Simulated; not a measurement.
# Cs on Pt(100): change of the work function

Wanted: Δφ(θ) for Cs/Pt(100), starting from the hollow site.

Program: an electronic-structure code. Level of theory: plane-wave DFT, PBE, built-in PAW. Results are calculated unless marked as measured.

This is a report of a sequence of runs, with most program output left out.

## Step 1: Set-up

The cell holds 4 atoms: 4 Pt. Cell: a = 2.772 Å, b = 2.772 Å, c = 23.880 Å, α = 90.0°, β = 90.0°, γ = 90.0°. Vacuum lies along c.

## Step 2: The clean slab

The bare slab comes first, as the zero from which every change is counted. The two lowest layers are held at bulk places and the upper ones relax. The dipole correction removes the false field that a one-sided slab makes across the periodic vacuum, so each face gets a flat vacuum level of its own.

input.yaml

```yaml
crystal:
  lattice:
    - [2.7718585823, 0.0, 0.0]
    - [0.0, 2.7718585823, 0.0]
    - [0.0, 0.0, 23.88]
  atoms:
    - { symbol: Pt, position: [0.5, 0.5, 0.3768844221] }
    - { symbol: Pt, position: [0.0, 0.0, 0.458961474] }
    - { symbol: Pt, position: [0.5, 0.5, 0.541038526] }
    - { symbol: Pt, position: [0.0, 0.0, 0.6231155779] }
kpoints:
  mp_grid: { grid: [12, 12, 1] }
hamiltonian:
  xc: pbe
scf:
  occupations: { method: fermi_dirac, width: 0.1 }
  convergence: { dr2_threshold: 1.0e-08 }
efield:
  axis: 3
  dipole_correction: true
  ramp_position: 0.97
  ramp_width: 0.06
relax:
  f_tol: 0.02
  max_steps: 60
  constraints: [{ sites: [0, 1] }]
output:
  write_potential: true
  write_density: true
  volumetric_format: npy
```

Run with:

```bash
$ dft run input.yaml --threads 4 --pin off --max-ram 16384MiB --backend cpu --events-out ev --progress --plain --runs-dir out
```

Run time: 23 s. Hardware: 4 threads of Arm Neoverse V1, shared host; peak memory 0.54 GiB; 87 s of CPU time.

Relaxation path:

| step | energy less that of the first step (eV) | largest force component (eV/Å) |
| --- | --- | --- |
| 1 | 0.0000 | 0.2113 |
| 2 | 0.0000 | 0.1645 |
| 3 | -0.0077 | 0.0265 |
| 4 | -0.0078 | 0.0008 |

Forces are held to the 8 operations that the run works with; a distortion that breaks them can't arise in this run.

The atoms that moved most (Å):

| atom | dx | dy | dz | length |
| --- | --- | --- | --- | --- |
| Pt4 | 0.000 | 0.000 | 0.058 | 0.058 |
| Pt3 | 0.000 | 0.000 | 0.045 | 0.045 |

Final coordinates:

```xyz
4
Lattice="2.7719 0.0000 0.0000 0.0000 2.7719 0.0000 0.0000 0.0000 23.8800" Properties=species:S:1:pos:R:3
Pt    1.3859    1.3859    9.0000
Pt    0.0000    0.0000   10.9600
Pt    1.3859    1.3859   12.9651
Pt    0.0000    0.0000   14.9385
```

Numbers from this step:

```
energy at zero smearing   : -50090.3311 eV
work function, upper face : 5.655 eV
dipole along the normal   : -1.31e-4 e·Å
```

Running mean over 1.96 Å of the planar mean; the ramp of the sawtooth is left out. The electron's electrostatic potential energy less the Fermi level by z:

| z (Å) | electron's electrostatic potential energy less the Fermi level (eV) |
| --- | --- |
| 3 | 5.65 |
| 4 | 5.65 |
| 5 | 5.65 |
| 6 | 5.61 |
| 7 | 4.96 |
| 8 | -3.03 |
| 9 | -11.3 |
| 10 | -12.0 |
| 11 | -12.1 |
| 12 | -11.7 |
| 13 | -12.1 |
| 14 | -11.8 |
| 15 | -11.1 |
| 16 | -2.23 |
| 17 | 5.07 |
| 18 | 5.62 |
| 19 | 5.65 |
| 20 | 5.66 |

The relaxation took 4 steps and lowered the energy by 0.0078 eV; the largest force on the free atoms ends at 8.2e-4 eV/Å.

The work function of the upper face is 5.66 eV.

## Step 3: The covered slab, k-mesh 4×4×1, coverage 0.111 ML

System of this step: Cs/Pt(100). The cell holds 37 atoms: 36 Pt and 1 Cs. Cell: a = 8.316 Å, b = 8.316 Å, c = 27.326 Å, α = 90.0°, β = 90.0°, γ = 90.0°. Vacuum lies along c.

The clean slab as it ended is repeated in the plane and the adsorbate is set on one face; the cell's size fixes the coverage, and the k-mesh shrinks with it to keep the sampling density about even. Adsorbate and upper layers relax, since the dipole depends on the height.

input.yaml

```yaml
crystal:
  lattice:
    - [8.3155757469, 0.0, 0.0]
    - [0.0, 8.3155757469, 0.0]
    - [0.0, 0.0, 27.3263834913]
  atoms:
    - { symbol: Pt, position: [0.1666666667, 0.1666666667, 0.3293520346] }
    - { symbol: Pt, position: [0.0, 0.0, 0.4010775887] }
    - { symbol: Pt, position: [0.1666666667, 0.1666666667, 0.474452035] }
    - { symbol: Pt, position: [0.0, 0.0, 0.5466692615] }
    - { symbol: Pt, position: [0.1666666667, 0.5, 0.3293520346] }
    - { symbol: Pt, position: [0.0, 0.3333333333, 0.4010775887] }
    - { symbol: Pt, position: [0.1666666667, 0.5, 0.474452035] }
    - { symbol: Pt, position: [0.0, 0.3333333333, 0.5466692615] }
[... 25 atom lines left out ...]
    - { symbol: Pt, position: [0.6666666667, 0.6666666667, 0.4010775887] }
    - { symbol: Pt, position: [0.8333333333, 0.8333333333, 0.474452035] }
    - { symbol: Pt, position: [0.6666666667, 0.6666666667, 0.5466692615] }
    - { symbol: Cs, position: [0.1666666667, 0.1666666667, 0.6706479654] }
kpoints:
  mp_grid: { grid: [4, 4, 1] }
hamiltonian:
  xc: pbe
scf:
  occupations: { method: fermi_dirac, width: 0.1 }
  convergence: { dr2_threshold: 1.0e-08 }
efield:
  axis: 3
  dipole_correction: true
  ramp_position: 0.97
  ramp_width: 0.06
relax:
  f_tol: 0.02
  max_steps: 60
  constraints:
    - { sites: [0, 1, 4, 5, 8, 9, 12, 13, 16, 17, 20, 21, 24, 25, 28, 29, 32, 33] }
output:
  write_potential: true
  write_density: true
  volumetric_format: npy
```

Run time: 17 min. Hardware: 4 threads; peak memory 13 GiB.

Relaxation path:

| step | energy less that of the first step (eV) | largest force component (eV/Å) |
| --- | --- | --- |
| 1 | 0.0000 | 0.7740 |
| 2 | -0.0944 | 0.5969 |
| 3 | -0.1833 | 0.2362 |
| 4 | -0.1948 | 0.0899 |
| 5 | -0.1964 | 0.0081 |

The run keeps the 8 symmetry operations that it works with, so distortions that break them were not tested.

The atoms that moved most (Å):

| atom | dx | dy | dz | length |
| --- | --- | --- | --- | --- |
| Cs37 | 0.000 | 0.000 | -0.432 | 0.432 |
| Pt12 | -0.001 | 0.000 | 0.014 | 0.014 |
| Pt28 | 0.000 | -0.001 | 0.014 | 0.014 |
| Pt24 | 0.001 | 0.000 | 0.014 | 0.014 |
| Pt32 | 0.000 | 0.001 | 0.014 | 0.014 |
| Pt36 | 0.000 | 0.000 | 0.013 | 0.013 |
| Pt4 | -0.003 | -0.003 | 0.006 | 0.008 |
| Pt16 | 0.003 | -0.003 | 0.006 | 0.008 |

The relaxed structure:

```
Pt Cs
1.0
     8.31558    0.00000    0.00000
     0.00000    8.31558    0.00000
     0.00000    0.00000   27.32638
Pt Cs
36 1
Direct
  0.16667 0.16667 0.32935
  0.00000 0.00000 0.40108
  0.16667 0.16667 0.47459
  0.99960 0.99960 0.54689
  0.16667 0.50000 0.32935
  0.00000 0.33333 0.40108
  0.16667 0.50031 0.47462
  0.99960 0.33374 0.54689
  0.16667 0.83333 0.32935
  0.00000 0.66667 0.40108
  0.16667 0.83302 0.47462
  0.99990 0.66667 0.54718
  0.50000 0.16667 0.32935
  0.33333 0.00000 0.40108
  0.50031 0.16667 0.47462
  0.33374 0.99960 0.54689
  0.50000 0.50000 0.32935
  0.33333 0.33333 0.40108
  0.50036 0.50036 0.47456
  0.33374 0.33374 0.54689
  0.50000 0.83333 0.32935
  0.33333 0.66667 0.40108
  0.50036 0.83297 0.47456
  0.33343 0.66667 0.54718
  0.83333 0.16667 0.32935
  0.66667 0.00000 0.40108
  0.83302 0.16667 0.47462
  0.66667 0.99990 0.54718
  0.83333 0.50000 0.32935
  0.66667 0.33333 0.40108
  0.83297 0.50036 0.47456
  0.66667 0.33343 0.54718
  0.83333 0.83333 0.32935
  0.66667 0.66667 0.40108
  0.83297 0.83297 0.47456
  0.66667 0.66667 0.54716
  0.16667 0.16667 0.65484
```

This step gave:

```
energy at zero smearing        : -456486.1579 eV
work function, upper face      : 2.763 eV
work function, lower face      : 5.662 eV
dipole along the normal        : 1.108 e·Å
step between the vacuum levels : -2.899 eV
```

Running mean over 1.96 Å of the planar mean; the ramp of the sawtooth is left out. Table of electron's electrostatic potential energy less the Fermi level by z:

z (Å), electron's electrostatic potential energy less the Fermi level (eV) and a bar from the least value:
```
      3.5        5.7 ##############################
      4.0        5.7 ##############################
      4.5        5.7 ##############################
      5.0        5.7 ##############################
      5.5        5.7 ##############################
      6.0        5.6 ##############################
      6.5        5.5 ##############################
      7.0        5.0 #############################
      7.5        2.6 #########################
      8.0       -3.0 ###############
      8.5       -8.8 ######
      9.0      -11.3 #
      9.5      -11.8 
     10.0      -12.0 
     10.5      -12.1 
     11.0      -12.1 
     11.5      -11.8 
     12.0      -11.7 #
     12.5      -11.9 
     13.0      -12.1 
     13.5      -11.9 
     14.0      -11.7 #
     14.5      -11.6 #
     15.0      -11.1 ##
     15.5       -8.4 ######
     16.0       -2.8 ################
     16.5        1.9 ########################
     17.0        3.0 #########################
     17.5        2.5 #########################
     18.0        2.0 ########################
     18.5        2.0 ########################
     19.0        2.2 ########################
     19.5        2.5 #########################
     20.0        2.7 #########################
     20.5        2.8 #########################
     21.0        2.8 #########################
     21.5        2.8 #########################
     22.0        2.8 #########################
     22.5        2.8 #########################
     23.0        2.8 #########################
     23.5        2.8 #########################
     24.0        2.8 #########################
```

The relaxation took 5 steps and lowered the energy by 0.20 eV; the largest force on the free atoms ends at 0.0081 eV/Å.

The covered face has 2.76 eV, -2.89 eV against the clean one; the bare back face has moved by +0.01 eV, a measure of how thin the slab is.

## Step 4: The covered slab, k-mesh 6×6×1, coverage 0.25 ML

System of this step: Cs/Pt(100). The cell holds 17 atoms: 16 Pt and 1 Cs. Its edges and angles: a = 5.544 Å, b = 5.544 Å, c = 27.326 Å, α = 90.0°, β = 90.0°, γ = 90.0°. Vacuum lies along c.

Another coverage, to see how the dipoles act on each other as their distance changes.

input.yaml

```yaml
crystal:
  lattice:
    - [5.5437171646, 0.0, 0.0]
    - [0.0, 5.5437171646, 0.0]
    - [0.0, 0.0, 27.3263834913]
  atoms:
    - { symbol: Pt, position: [0.25, 0.25, 0.3293520346] }
    - { symbol: Pt, position: [0.0, 0.0, 0.4010775887] }
    - { symbol: Pt, position: [0.25, 0.25, 0.474452035] }
    - { symbol: Pt, position: [0.0, 0.0, 0.5466692615] }
    - { symbol: Pt, position: [0.25, 0.75, 0.3293520346] }
    - { symbol: Pt, position: [0.0, 0.5, 0.4010775887] }
    - { symbol: Pt, position: [0.25, 0.75, 0.474452035] }
    - { symbol: Pt, position: [0.0, 0.5, 0.5466692615] }
    - { symbol: Pt, position: [0.75, 0.25, 0.3293520346] }
    - { symbol: Pt, position: [0.5, 0.0, 0.4010775887] }
    - { symbol: Pt, position: [0.75, 0.25, 0.474452035] }
    - { symbol: Pt, position: [0.5, 0.0, 0.5466692615] }
    - { symbol: Pt, position: [0.75, 0.75, 0.3293520346] }
    - { symbol: Pt, position: [0.5, 0.5, 0.4010775887] }
    - { symbol: Pt, position: [0.75, 0.75, 0.474452035] }
    - { symbol: Pt, position: [0.5, 0.5, 0.5466692615] }
    - { symbol: Cs, position: [0.25, 0.25, 0.6706479654] }
kpoints:
  mp_grid: { grid: [6, 6, 1] }
hamiltonian:
  xc: pbe
scf:
  occupations: { method: fermi_dirac, width: 0.1 }
  convergence: { dr2_threshold: 1.0e-08 }
efield:
  axis: 3
  dipole_correction: true
  ramp_position: 0.97
  ramp_width: 0.06
relax:
  f_tol: 0.02
  max_steps: 60
  constraints: [{ sites: [0, 1, 4, 5, 8, 9, 12, 13] }]
output:
  dos: { projected: true, e_range: [-8, 4] }
  write_potential: true
  write_density: true
  volumetric_format: npy
  elf: true
```

It took 5.4 min on 4 threads; peak memory 3.7 GiB.

Step by step:

| step | energy less that of the first step (eV) | largest force component (eV/Å) |
| --- | --- | --- |
| 1 | 0.0000 | 0.8449 |
| 2 | -0.1203 | 0.7646 |
| 3 | -0.2531 | 0.5044 |
| 4 | -0.3111 | 0.0480 |
| 5 | -0.3143 | 0.0245 |
| 6 | -0.3144 | 0.0073 |

The run keeps the 8 symmetry operations that it works with, so distortions that break them were not tested.

The atoms that moved most (Å):

| atom | dx | dy | dz | length |
| --- | --- | --- | --- | --- |
| Cs17 | 0.000 | 0.000 | -0.546 | 0.546 |
| Pt4 | -0.009 | -0.009 | 0.025 | 0.028 |
| Pt12 | 0.009 | -0.009 | 0.025 | 0.028 |
| Pt8 | -0.009 | 0.009 | 0.025 | 0.028 |
| Pt16 | 0.009 | 0.009 | 0.025 | 0.028 |
| Pt3 | 0.000 | 0.000 | 0.020 | 0.020 |
| Pt15 | 0.000 | 0.000 | -0.012 | 0.012 |
| Pt11 | 0.000 | 0.000 | 0.011 | 0.011 |

Final coordinates:

```xyz
17
Lattice="5.5437 0.0000 0.0000 0.0000 5.5437 0.0000 0.0000 0.0000 27.3264" Properties=species:S:1:pos:R:3
Pt    1.3859    1.3859    9.0000
Pt    0.0000    0.0000   10.9600
Pt    1.3859    1.3859   12.9853
Pt   -0.0090   -0.0090   14.9636
Pt    1.3859    4.1578    9.0000
Pt    0.0000    2.7719   10.9600
Pt    1.3859    4.1578   12.9758
Pt   -0.0090    2.7808   14.9636
Pt    4.1578    1.3859    9.0000
Pt    2.7719    0.0000   10.9600
Pt    4.1578    1.3859   12.9758
Pt    2.7808   -0.0090   14.9636
Pt    4.1578    4.1578    9.0000
Pt    2.7719    2.7719   10.9600
Pt    4.1578    4.1578   12.9526
Pt    2.7808    2.7808   14.9636
Cs    1.3859    1.3859   17.7801
```

Numbers from this step:

| Item | Value |
| --- | --- |
| energy at zero smearing | -206034.0637 eV |
| work function, upper face | 1.468 eV |
| work function, lower face | 5.665 eV |
| dipole along the normal | 0.7129 e·Å |
| step between the vacuum levels | -4.197 eV |

Running mean over 1.96 Å of the planar mean; the ramp of the sawtooth is left out. Table of electron's electrostatic potential energy less the Fermi level by z:

z (Å), electron's electrostatic potential energy less the Fermi level (eV) and a bar from the least value:
```
      3.5        5.7 ##############################
      4.0        5.7 ##############################
      4.5        5.7 ##############################
      5.0        5.7 ##############################
      5.5        5.7 ##############################
      6.0        5.6 ##############################
      6.5        5.5 ##############################
      7.0        5.0 #############################
      7.5        2.6 #########################
      8.0       -3.0 ###############
      8.5       -8.8 ######
      9.0      -11.3 #
      9.5      -11.8 
     10.0      -12.0 
     10.5      -12.1 
     11.0      -12.1 
     11.5      -11.8 #
     12.0      -11.6 #
     12.5      -11.8 
     13.0      -12.1 
     13.5      -11.8 
     14.0      -11.6 #
     14.5      -11.6 #
     15.0      -11.2 ##
     15.5       -8.7 ######
     16.0       -3.5 ##############
     16.5        0.4 #####################
     17.0        0.7 ######################
     17.5       -0.5 ####################
     18.0       -1.1 ###################
     18.5       -0.7 ###################
     19.0        0.1 #####################
     19.5        0.9 ######################
     20.0        1.3 #######################
     20.5        1.4 #######################
     21.0        1.4 #######################
     21.5        1.4 #######################
     22.0        1.5 #######################
     22.5        1.5 #######################
     23.0        1.5 #######################
     23.5        1.5 #######################
     24.0        1.5 #######################
```

The density of states has structure finer than the step of the table below, so its rows give means over 0.25 eV, whole bins alone (the curve runs from -8 to 1.98 eV). Peaks (eV: height): -4.900: 45.4, -3.910: 54.2, -3.310: 46.7, -3.100: 49.0, -3.010: 45.6, -2.110: 45.7, 0.090: 62.9.

Table of density of states by energy, zero at the Fermi level; means over each step:

| energy (eV) | density of states (states/eV a cell) |
| --- | --- |
| -7.75 | 1.37 |
| -7.50 | 2.55 |
| -7.25 | 3.53 |
| -7.00 | 3.58 |
| -6.75 | 8.61 |
| -6.50 | 9.55 |
| -6.25 | 10.8 |
| -6.00 | 19.0 |
| -5.75 | 20.4 |
| -5.50 | 23.9 |
| -5.25 | 18.8 |
| -5.00 | 19.0 |
| -4.75 | 14.8 |
| -4.50 | 20.8 |
| -4.25 | 22.0 |
| -4.00 | 27.3 |
| -3.75 | 22.2 |
| -3.50 | 22.6 |
| -3.25 | 37.6 |
| -3.00 | 28.8 |
| -2.75 | 20.0 |
| -2.50 | 16.1 |
| -2.25 | 32.9 |
| -2.00 | 27.7 |
| -1.75 | 22.3 |
| -1.50 | 24.8 |
| -1.25 | 32.6 |
| -1.00 | 25.6 |
| -0.75 | 30.6 |
| -0.50 | 30.3 |
| -0.25 | 23.2 |
| 0.00 | 33.6 |
| 0.25 | 16.3 |
| 0.50 | 9.84 |
| 0.75 | 8.36 |
| 1.00 | 5.81 |
| 1.25 | 7.62 |
| 1.50 | 6.04 |
| 1.75 | 7.33 |

(Continued in part 2 of 2.)

[Logs are printed without paths, hosts, clocks, repeated set-up lines and the standing remarks that a program may print on its own settings, such as how far it seeks lower states.]

[Hosts, paths, dates, database ids (printed as entryN), source tags and the programs' standing remarks are cut or masked in the printed files.]

[Maps of the electrostatic potential energy from the program leave out the sawtooth potential of an applied field or a dipole correction, so their vacuum need not be flat; planar profiles and work functions include it.]

[The density of states shown here was stored with 400 of the rows of the run's finer table, so its peaks can read low, often by over a quarter, or be missed, and its means over a window can be off by a tenth or more.]
